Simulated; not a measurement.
**Br on W(110): change of the work function**

Wanted: Δφ(θ) for Br/W(110), starting from the hollow site.

Program: an electronic-structure code. Level of theory: plane-wave DFT, PBE, built-in PAW. Results are calculated unless marked as measured.

### Step 1. The starting structure

The cell holds 4 atoms: 4 W. Cell: a = 2.737 Å, b = 2.737 Å, c = 24.703 Å, α = 90.0°, β = 90.0°, γ = 70.5°. Vacuum lies along c.

### Step 2. The clean slab

The bare slab comes first, as the zero from which every change is counted. The two lowest layers are held at bulk places and the upper ones relax. The dipole correction removes the false field that a one-sided slab makes across the periodic vacuum, so each face gets a flat vacuum level of its own.

input.yaml reads:

```yaml
crystal:
  lattice:
    - [2.2344574285, -1.58, 0.0]
    - [2.2344574285, 1.58, 0.0]
    - [0.0, 0.0, 24.7033722856]
  atoms:
    - { symbol: W, position: [0.0, 0.0, 0.3643227287] }
    - { symbol: W, position: [0.5, 0.5, 0.4547742429] }
    - { symbol: W, position: [0.0, 0.0, 0.5452257571] }
    - { symbol: W, position: [0.5, 0.5, 0.6356772713] }
kpoints:
  mp_grid: { grid: [12, 12, 1] }
hamiltonian:
  xc: pbe
scf:
  occupations: { method: fermi_dirac, width: 0.1 }
  convergence: { dr2_threshold: 1.0e-08 }
efield:
  axis: 3
  dipole_correction: true
  ramp_position: 0.97
  ramp_width: 0.06
relax:
  f_tol: 0.02
  max_steps: 60
  constraints: [{ sites: [0, 1] }]
output:
  write_potential: true
  write_density: true
  volumetric_format: npy
```

On the command line:

```console
$ dft run input.yaml --threads 4 --pin off --max-ram 16384MiB --backend cpu --events-out ev --progress --plain --runs-dir out
```

Numbers of over 12 decimals in the logs are rounded to 6 here.

What it wrote:

```text
Engine: dft, aarch64-unknown-linux-gnu
Pseudopotentials: kind: paw
Pseudopotential: W, paw, valence charge 14, recommended cutoff 420 eV (normal), W.paw
Functional definition: PBE
  parameter kappa = 0.804
  parameter beta = 0.066725
  exchange = pbe_x(kappa = kappa, mu = beta*pi^2/3)
  correlation = pbe_c(beta = beta)
Crystal: 4 atoms, lattice volume = 174.428 Å³
Basis set: ecut = 420 eV, 3461 PW (Γ), exchange–correlation on 40×40×360 points (8 copies of the dense FFT grid, shifted against one another)
Bands: 34, of which v1, the nominal top of the filled ones, is band 28 counted from 1 (27 counted from 0)
Symmetry: 4 space group operations
k-points: 43 of 144
Non-local potential: W, projectors of the file, l = 0: 3, l = 1: 2, l = 2: 2, l = 3: 1
PAW form: soft (Blöchl's): semilocal exchange-correlation on the pseudo side does not see the compensation charge
PAW one-centre angular grid: W, 590 points (default); XC on 64 Gauss nodes
Initial density: superposition of atomic densities (neutral atoms: chi_scale 0, normalization atom), corrected by the library's trained network
Initial wavefunctions: pseudopotential atomic-orbital guess
Functional: x = pbe(κ = 0.804, μ = 0.219515), c = pbe(β = 0.066725)
SCF iter   1: F=—  HF=-41536.547941 eV  |F-HF|=—  |Δ(HF+E_count)|=         —  Δρ=9.69e-3  dr2=1.99e0  ethr=1.77e-3  p=0.000 e·Å  D=4.83e-14 V/Å  ΔV_dip=-0.00 eV  dr2_dipole=2.75e-7  V_vac-E_F(+/−)=5.06/5.06 eV  ⟨swp⟩=7.9  Hψ=15776  notcnv=0  defer=16
efield: sawtooth ramp at fractional position 0.9700 (set: `efield.ramp_position`, or a place that a band, a saddle search or an elastic batch's reference lends), width 0.0600; the density the first Hamiltonian is built on has a dipole p = 0.000 e·Å; the dipole correction subtracts the counter field D = 4.83e-14 V/Å, which shifts the + side's vacuum level by -0.00 eV against the − side's; the planar-averaged density in the ramp window peaks in size at 1.1e-5 e/Å³
automatic band count: the SCF goes on with 40 bands, as 34 were too few: the levels above may hold too much charge
preconditioner: auto → LDOS  [metal: Δε(μ)=0.044 eV  Ē_g=6.098 eV  σ=0.100 eV  W_gap=0.11  n_scr=16 (ndim 8)  ℏωp=13.8 eV  f_vac=0.562  D(μ)=3.18/eV (n_scr^D=14)  β→1.0]
SCF iter   2: F=—  HF=-41536.463453 eV  |F-HF|=—  |Δ(HF+E_count)|=   8.45e-2  Δρ=3.80e-3  dr2=1.53e-1  ethr=1.77e-3  p=-0.000 e·Å  D=-1.41e-5 V/Å  ΔV_dip=0.00 eV  dr2_dipole=9.41e-8  V_vac-E_F(+/−)=4.91/4.91 eV  ⟨swp⟩=2.0  Hψ=2409  notcnv=0  defer=46
SCF iter   3: F=—  HF=-41536.454051 eV  |F-HF|=—  |Δ(HF+E_count)|=   9.40e-3  Δρ=7.33e-4  dr2=4.77e-3  ethr=2.73e-4  p=-0.000 e·Å  D=-5.84e-6 V/Å  ΔV_dip=0.00 eV  dr2_dipole=2.39e-8  V_vac-E_F(+/−)=4.90/4.90 eV  ⟨swp⟩=1.9  Hψ=2195  notcnv=0  defer=48
SCF iter   4: F=—  HF=-41536.453642 eV  |F-HF|=—  |Δ(HF+E_count)|=   4.09e-4  Δρ=2.26e-4  dr2=2.83e-4  ethr=8.51e-6  p=-0.000 e·Å  D=-2.80e-6 V/Å  ΔV_dip=0.00 eV  dr2_dipole=3.72e-9  V_vac-E_F(+/−)=4.90/4.90 eV  ⟨swp⟩=2.2  Hψ=2210  notcnv=0  defer=48
SCF iter   5: F=—  HF=-41536.453616 eV  |F-HF|=—  |Δ(HF+E_count)|=   2.57e-5  Δρ=8.21e-5  dr2=9.88e-6  ethr=5.05e-7  p=-0.000 e·Å  D=-1.58e-6 V/Å  ΔV_dip=0.00 eV  dr2_dipole=4.44e-10  V_vac-E_F(+/−)=4.90/4.90 eV  ⟨swp⟩=2.8  Hψ=2489  notcnv=0  defer=48
SCF iter   6: F=—  HF=-41536.453677 eV  |F-HF|=—  |Δ(HF+E_count)|=   6.09e-5  Δρ=1.85e-5  dr2=1.78e-6  ethr=1.76e-8  p=-0.000 e·Å  D=-3.96e-7 V/Å  ΔV_dip=0.00 eV  dr2_dipole=1.10e-14  V_vac-E_F(+/−)=4.90/4.90 eV  ⟨swp⟩=3.0  Hψ=2816  notcnv=0  defer=46
SCF iter   7: F=—  HF=-41536.453677 eV  |F-HF|=—  |Δ(HF+E_count)|=   1.78e-7  Δρ=5.89e-6  dr2=9.96e-8  ethr=3.18e-9  p=-0.000 e·Å  D=-1.01e-7 V/Å  ΔV_dip=0.00 eV  dr2_dipole=1.15e-12  V_vac-E_F(+/−)=4.90/4.90 eV  ⟨swp⟩=2.1  Hψ=2209  notcnv=0  defer=46
SCF iter   8: F=—  HF=-41536.453677 eV  |F-HF|=—  |Δ(HF+E_count)|=   1.72e-7  Δρ=2.09e-6  dr2=1.13e-8  ethr=1.79e-11  p=-0.000 e·Å  D=-5.65e-8 V/Å  ΔV_dip=0.00 eV  dr2_dipole=6.97e-14  V_vac-E_F(+/−)=4.90/4.90 eV  ⟨swp⟩=12.3  Hψ=12536  notcnv=0
SCF iter   9: F=-41536.453677 eV  HF=-41536.453677 eV  |F-HF|=2.90e-9  |Δ(HF+E_count)|=   2.45e-9  Δρ=6.34e-7  dr2=1.02e-9  ethr=1.79e-11  p=-0.000 e·Å  D=-1.55e-8 V/Å  ΔV_dip=0.00 eV  dr2_dipole=4.30e-15  V_vac-E_F(+/−)=4.90/4.90 eV  ⟨swp⟩=10.8  Hψ=10717  notcnv=0
SCF 1 converged in 9 iterations: F = -41536.453677 eV  dr2 = 1.02e-9
  greatest PAW one-centre occupation: 1.000 electrons in one spin orbital (limit 2), on the W atom at site 0 (counted from 0), in its partial waves of l = 0
relax step   1: F+E_penalty+E_count = -41536.45367728 eV  Δ(F+E_penalty+E_count) = +0.000e0 eV  max|allowed force component| = 6.535e-1 eV/Å  Δτ_max = 0.0000 Å  (9 SCF iters, accepted)
Bands: 40, of which v1, the nominal top of the filled ones, is band 28 counted from 1 (27 counted from 0)
Initial density: handed on by an earlier stage of this run
Initial wavefunctions: those handed on with the density
iter 1 solved again at ethr=9.58e-4 eV; its pass at ethr=3.10e-3 eV (dr2=5.36e-1 eV) is discarded
SCF iter   1: F=—  HF=-41536.451060 eV  |F-HF|=—  |Δ(HF+E_count)|=         —  Δρ=7.55e-3  dr2=5.51e-1  ethr=9.58e-4  p=-0.000 e·Å  D=-4.98e-7 V/Å  ΔV_dip=0.00 eV  dr2_dipole=8.25e-2  V_vac-E_F(+/−)=4.92/4.92 eV  ⟨swp⟩=1.6  Hψ=6453  notcnv=0  defer=49
efield: sawtooth ramp at fractional position 0.9700 (set: `efield.ramp_position`, or a place that a band, a saddle search or an elastic batch's reference lends), width 0.0600; the density the first Hamiltonian is built on has a dipole p = -0.000 e·Å; the dipole correction subtracts the counter field D = -4.98e-7 V/Å, which shifts the + side's vacuum level by +0.00 eV against the − side's; the planar-averaged density in the ramp window peaks in size at 4.2e-6 e/Å³
preconditioner: auto → LDOS  [metal: Δε(μ)=0.008 eV  Ē_g=6.108 eV  σ=0.100 eV  W_gap=0.02  n_scr=16 (ndim 8)  ℏωp=13.8 eV  f_vac=0.561  D(μ)=3.03/eV (n_scr^D=12)  β→1.0]
SCF iter   2: F=—  HF=-41536.439067 eV  |F-HF|=—  |Δ(HF+E_count)|=   1.20e-2  Δρ=5.12e-3  dr2=1.98e-1  ethr=9.58e-4  p=0.007 e·Å  D=7.37e-3 V/Å  ΔV_dip=-0.18 eV  dr2_dipole=2.51e-3  V_vac-E_F(+/−)=4.72/4.90 eV  ⟨swp⟩=2.7  Hψ=2768  notcnv=0  defer=49
SCF iter   3: F=—  HF=-41536.411540 eV  |F-HF|=—  |Δ(HF+E_count)|=   2.75e-2  Δρ=1.14e-3  dr2=8.39e-3  ethr=3.53e-4  p=0.005 e·Å  D=5.11e-3 V/Å  ΔV_dip=-0.13 eV  dr2_dipole=6.86e-5  V_vac-E_F(+/−)=4.79/4.91 eV  ⟨swp⟩=2.4  Hψ=2949  notcnv=0  defer=49
[...]
SCF iter   4: F=—  HF=-41536.466247 eV  |F-HF|=—  |Δ(HF+E_count)|=   1.02e-3  Δρ=1.79e-4  dr2=1.18e-4  ethr=9.14e-6  p=0.004 e·Å  D=3.68e-3 V/Å  ΔV_dip=-0.09 eV  dr2_dipole=5.74e-7  V_vac-E_F(+/−)=4.81/4.90 eV  ⟨swp⟩=2.5  Hψ=2483  notcnv=0  defer=49
SCF iter   5: F=—  HF=-41536.466260 eV  |F-HF|=—  |Δ(HF+E_count)|=   1.35e-5  Δρ=5.43e-5  dr2=8.97e-6  ethr=2.11e-7  p=0.003 e·Å  D=3.19e-3 V/Å  ΔV_dip=-0.08 eV  dr2_dipole=8.65e-7  V_vac-E_F(+/−)=4.82/4.90 eV  ⟨swp⟩=2.2  Hψ=2723  notcnv=0  defer=49
SCF iter   6: F=—  HF=-41536.466316 eV  |F-HF|=—  |Δ(HF+E_count)|=   5.58e-5  Δρ=1.68e-5  dr2=2.41e-6  ethr=1.60e-8  p=0.003 e·Å  D=2.93e-3 V/Å  ΔV_dip=-0.07 eV  dr2_dipole=2.53e-8  V_vac-E_F(+/−)=4.83/4.90 eV  ⟨swp⟩=2.8  Hψ=3011  notcnv=0  defer=49
SCF iter   7: F=—  HF=-41536.466316 eV  |F-HF|=—  |Δ(HF+E_count)|=   9.87e-8  Δρ=6.68e-6  dr2=1.22e-7  ethr=4.30e-9  p=0.003 e·Å  D=2.81e-3 V/Å  ΔV_dip=-0.07 eV  dr2_dipole=1.60e-9  V_vac-E_F(+/−)=4.83/4.90 eV  ⟨swp⟩=2.0  Hψ=2145  notcnv=0  defer=49
SCF iter   8: F=—  HF=-41536.466316 eV  |F-HF|=—  |Δ(HF+E_count)|=   1.35e-7  Δρ=2.67e-6  dr2=2.96e-8  ethr=2.18e-10  p=0.003 e·Å  D=2.77e-3 V/Å  ΔV_dip=-0.07 eV  dr2_dipole=8.00e-10  V_vac-E_F(+/−)=4.83/4.90 eV  ⟨swp⟩=3.0  Hψ=3071  notcnv=0  defer=49
SCF iter   9: F=-41536.466316 eV  HF=-41536.466316 eV  |F-HF|=3.74e-9  |Δ(HF+E_count)|=   1.98e-8  Δρ=7.34e-7  dr2=1.32e-9  ethr=1.79e-11  p=0.003 e·Å  D=2.76e-3 V/Å  ΔV_dip=-0.07 eV  dr2_dipole=5.96e-13  V_vac-E_F(+/−)=4.83/4.90 eV  ⟨swp⟩=11.1  Hψ=11214  notcnv=0
SCF 3 converged in 9 iterations: F = -41536.466316 eV  dr2 = 1.32e-9
relax step   3: F+E_penalty+E_count = -41536.46631625 eV  Δ(F+E_penalty+E_count) = -1.264e-2 eV  max|allowed force component| = 9.000e-2 eV/Å  Δτ_max = 0.0345 Å  (9 SCF iters, accepted)
SCF iter   1: F=—  HF=-41536.467006 eV  |F-HF|=—  |Δ(HF+E_count)|=         —  Δρ=7.95e-4  dr2=4.51e-3  ethr=1.73e-4  p=0.003 e·Å  D=2.76e-3 V/Å  ΔV_dip=-0.07 eV  dr2_dipole=5.29e-4  V_vac-E_F(+/−)=4.83/4.90 eV  ⟨swp⟩=2.1  Hψ=2956  notcnv=0  defer=49
efield: sawtooth ramp at fractional position 0.9700 (set: `efield.ramp_position`, or a place that a band, a saddle search or an elastic batch's reference lends), width 0.0600; the density the first Hamiltonian is built on has a dipole p = 0.003 e·Å; the dipole correction subtracts the counter field D = 2.76e-3 V/Å, which shifts the + side's vacuum level by -0.07 eV against the − side's; the planar-averaged density in the ramp window peaks in size at 2.5e-6 e/Å³
preconditioner: auto → LDOS  [metal: Δε(μ)=0.042 eV  Ē_g=6.069 eV  σ=0.100 eV  W_gap=0.10  n_scr=16 (ndim 8)  ℏωp=13.8 eV  f_vac=0.561  D(μ)=3.08/eV (n_scr^D=14)  β→1.0]
SCF iter   2: F=—  HF=-41536.466782 eV  |F-HF|=—  |Δ(HF+E_count)|=   2.25e-4  Δρ=3.58e-4  dr2=1.22e-3  ethr=8.05e-6  p=0.002 e·Å  D=2.05e-3 V/Å  ΔV_dip=-0.05 eV  dr2_dipole=4.65e-5  V_vac-E_F(+/−)=4.85/4.90 eV  ⟨swp⟩=2.0  Hψ=2582  notcnv=0  defer=49
SCF iter   3: F=—  HF=-41536.466693 eV  |F-HF|=—  |Δ(HF+E_count)|=   8.84e-5  Δρ=1.37e-4  dr2=1.44e-4  ethr=2.17e-6  p=0.002 e·Å  D=2.31e-3 V/Å  ΔV_dip=-0.06 eV  dr2_dipole=1.26e-5  V_vac-E_F(+/−)=4.84/4.90 eV  ⟨swp⟩=2.0  Hψ=2277  notcnv=0  defer=49
SCF iter   4: F=—  HF=-41536.466668 eV  |F-HF|=—  |Δ(HF+E_count)|=   2.55e-5  Δρ=3.26e-5  dr2=6.82e-6  ethr=2.57e-7  p=0.002 e·Å  D=2.20e-3 V/Å  ΔV_dip=-0.05 eV  dr2_dipole=8.20e-7  V_vac-E_F(+/−)=4.84/4.90 eV  ⟨swp⟩=3.4  Hψ=3097  notcnv=0  defer=49
SCF iter   5: F=—  HF=-41536.466723 eV  |F-HF|=—  |Δ(HF+E_count)|=   5.51e-5  Δρ=1.10e-5  dr2=2.53e-7  ethr=1.22e-8  p=0.002 e·Å  D=2.19e-3 V/Å  ΔV_dip=-0.05 eV  dr2_dipole=5.43e-9  V_vac-E_F(+/−)=4.84/4.90 eV  ⟨swp⟩=2.5  Hψ=2375  notcnv=0  defer=49
SCF iter   6: F=—  HF=-41536.466723 eV  |F-HF|=—  |Δ(HF+E_count)|=   2.64e-7  Δρ=4.53e-6  dr2=3.51e-8  ethr=4.52e-10  p=0.002 e·Å  D=2.20e-3 V/Å  ΔV_dip=-0.05 eV  dr2_dipole=1.68e-10  V_vac-E_F(+/−)=4.84/4.90 eV  ⟨swp⟩=2.8  Hψ=3016  notcnv=0  defer=49
SCF iter   7: F=-41536.466723 eV  HF=-41536.466723 eV  |F-HF|=5.69e-9  |Δ(HF+E_count)|=   7.88e-8  Δρ=1.73e-6  dr2=9.35e-9  ethr=1.79e-11  p=0.002 e·Å  D=2.20e-3 V/Å  ΔV_dip=-0.05 eV  dr2_dipole=1.03e-12  V_vac-E_F(+/−)=4.84/4.90 eV  ⟨swp⟩=11.5  Hψ=11409  notcnv=0
SCF 4 converged in 7 iterations: F = -41536.466723 eV  dr2 = 9.35e-9
relax step   4: F+E_penalty+E_count = -41536.46672319 eV  Δ(F+E_penalty+E_count) = -4.069e-4 eV  max|allowed force component| = 1.129e-2 eV/Å  Δτ_max = 0.0139 Å  (7 SCF iters, accepted)
NSCF: frozen V_eff on 43 k-points
the band table was solved once a step of the walk had ended and its energy, with any forces and stress, was formed, with the checks that follow a solve (9071 applications of the Hamiltonian). They found nothing against the state; the energy, forces and stress were not computed again (output.eigenvalues in the input reference)
WARN: The output density's exchange-correlation potential varies sharply where the density is thin. Do not read a vacuum level from v_tot or v_xc, or from such a field of the output density. On a cell that repeats whose density bears no net charge and no dipole along the vacuum's axis use v_es (v_loc + v_h of the components); under efield.dipole_correction with no amplitude use v_es + v_field, which holds any externa [...]
SCF converged after 7 iterations
Free energy (F): -41536.466723 eV
Harris-Foulkes:  -41536.466723 eV  (|F-HF|=5.69e-9)
Internal energy: -41536.366955 eV  (E = F + TS)
E sigma→0 (E₀):  -41536.416839 eV
Entropy (-TS):   -0.099768 eV (-24.942 meV/atom)
Fermi energy:    5.203880 eV
Dipole field:    D = 0.002197 V/Å  (p = 0.002118 e·Å, saw-weighted, corrected)
Work function:   Φ+ = 4.8447 eV   Φ− = 4.8989 eV
Levels:          The Fermi level and band energies are counted from a zero that moves with the ramp; work functions are not
--- Per-component energies (eV) ---
  E_band       = -1291.057248
  E_kinetic    = 1792.505388
  E_local      = -71121.558076  (includes V_loc(G=0)·N_el)
  E_nonlocal   = 4.576205
  E_hartree    = 34741.224890
  E_xc         = -1063.352008
  E_vxc        = -949.335306  (∫ρ·V_xc dr)
  E_paw        = -34249.938995  (= ΣΔE_a)
  E_vpaw       = -499.704010  (= ΣTr[D̂ρ^β])
  E_aug_tail   = -0.000235  (compensation charges beyond the density's cutoff)
  E_efield     = 0.000002  (sawtooth field / dipole correction)
  E_vefield    = -0.001025  (∫n·V_field dr)
  E_ewald      = 28360.175874
  E_smearing   = -0.099768  (= −TS)
  E_closure    = -0.000000  (closes the sum)
  Σ components = -41536.466723   (vs F -41536.466723, Δ=0.00e0)
--- Forces (eV/Å), atoms counted from 1 ---
  atom   1  W      0.00000000     0.00000000     0.36117714
  atom   2  W      0.00000000    -0.00000000    -0.34159757
  atom   3  W      0.00000000    -0.00000000    -0.00830034
  atom   4  W      0.00000000    -0.00000000    -0.01129449
  max |Σ_I F_I| component: 1.53e-5 eV/Å
--- Band table (eV; the first three rows and the last of 43) ---
  k-point 0: bands = [... 24 lower, 3.7540, 3.7892, 3.9762, 4.5401, 4.8127, 5.7605, 6.0199, 6.9297, ... 8 higher]
  k-point 1: bands = [... 24 lower, 3.5720, 3.7614, 4.1231, 4.4811, 4.8136, 5.3411, 6.2452, 6.7515, ... 8 higher]
  k-point 2: bands = [... 24 lower, 3.3977, 3.5331, 3.9616, 4.3822, 4.9156, 5.2947, 6.6226, 6.6532, ... 8 higher]
  k-point 42: bands = [... 24 lower, 3.7933, 5.7375, 5.8442, 6.2645, 6.3571, 6.8712, 7.2505, 8.8378, ... 8 higher]
--- Relaxed structure (4 steps of the walk, 3 accepted, 0 SCFs on fresh bases) ---
  F+E_penalty+E_count = -41536.46672319 eV   max|allowed force component| = 1.129e-2 eV/Å
  atoms:
    - { symbol: W, position: [0.0, 0.0, 0.3643227287] }
    - { symbol: W, position: [0.5, 0.5, 0.4547742429] }
    - { symbol: W, position: [-6.653931166577865e-19, 6.653931166577865e-19, 0.546759] }
    - { symbol: W, position: [0.5, 0.5, 0.635499] }
```

Run time: 27 s. Hardware: 4 threads of Arm Neoverse V1, shared host; peak memory 0.58 GiB.

The steps of the relaxation:

| step | energy less that of the first step (eV) | largest force component (eV/Å) |
| --- | --- | --- |
| 1 | 0.0000 | 0.6535 |
| 2 | 0.0440 | 1.3654 |
| 3 | -0.0126 | 0.0900 |
| 4 | -0.0130 | 0.0113 |

Relaxation step 2 was tried and not accepted.

The run keeps the 4 symmetry operations that it works with, so distortions that break them were not tested.

The atoms that moved most (Å):

| atom | dx | dy | dz | length |
| --- | --- | --- | --- | --- |
| W3 | 0.000 | 0.000 | 0.038 | 0.038 |

Final coordinates:

```cif
data_structure
_symmetry_space_group_name_H-M 'P 1'
_symmetry_Int_Tables_number 1
_cell_length_a 2.7366
_cell_length_b 2.7366
_cell_length_c 24.7034
_cell_angle_alpha 90.000
_cell_angle_beta 90.000
_cell_angle_gamma 70.529
_cell_volume 174.43
loop_
_atom_site_label
_atom_site_type_symbol
_atom_site_fract_x
_atom_site_fract_y
_atom_site_fract_z
_atom_site_occupancy
W1 W 0.00000 0.00000 0.36432 1
W2 W 0.50000 0.50000 0.45477 1
W3 W 0.00000 0.00000 0.54676 1
W4 W 0.50000 0.50000 0.63550 1
```

Numbers from this step:

```yaml
energy_at_zero_smearing: -41536.4168 eV
work_function_upper_face: 4.845 eV
work_function_lower_face: 4.899 eV
dipole_along_the_normal: 0.002118 e·Å
step_between_the_vacuum_levels: -0.05428 eV
```

Running mean over 2.234 Å of the planar mean; the ramp of the sawtooth is left out. Electron's electrostatic potential energy less the Fermi level against z:

z (Å), electron's electrostatic potential energy less the Fermi level (eV) and a bar from the least value:
```
      3.5        4.9 ##############################
      4.0        4.9 ##############################
      4.5        4.9 ##############################
      5.0        4.9 ##############################
      5.5        4.9 ##############################
      6.0        4.8 ##############################
      6.5        4.4 #############################
      7.0        3.3 ###########################
      7.5       -0.1 ######################
      8.0       -5.8 ############
      8.5      -10.5 ####
      9.0      -12.2 #
      9.5      -12.5 #
     10.0      -12.6 #
     10.5      -12.7 #
     11.0      -12.7 #
     11.5      -12.7 #
     12.0      -12.5 #
     12.5      -12.4 #
     13.0      -12.6 #
     13.5      -12.8 
     14.0      -13.0 
     14.5      -13.1 
     15.0      -12.9 
     15.5      -12.5 #
     16.0      -11.5 ###
     16.5       -8.0 #########
     17.0       -2.3 ##################
     17.5        2.2 ##########################
     18.0        4.1 #############################
     18.5        4.6 ##############################
     19.0        4.8 ##############################
     19.5        4.8 ##############################
     20.0        4.8 ##############################
     20.5        4.8 ##############################
     21.0        4.8 ##############################
     21.5        4.8 ##############################
```

The relaxation took 4 steps and lowered the energy by 0.013 eV; the largest force on the free atoms ends at 0.011 eV/Å.

The work function of the upper face is 4.84 eV.

(Continued in part 2 of 4.)

[Logs are printed without paths, hosts, clocks, repeated set-up lines and the standing remarks that a program may print on its own settings, such as how far it seeks lower states.]

[Hosts, paths, dates, database ids (printed as entryN), source tags and the programs' standing remarks are cut or masked in the printed files.]

[Maps of the electrostatic potential energy from the program leave out the sawtooth potential of an applied field or a dipole correction, so their vacuum need not be flat; planar profiles and work functions include it.]
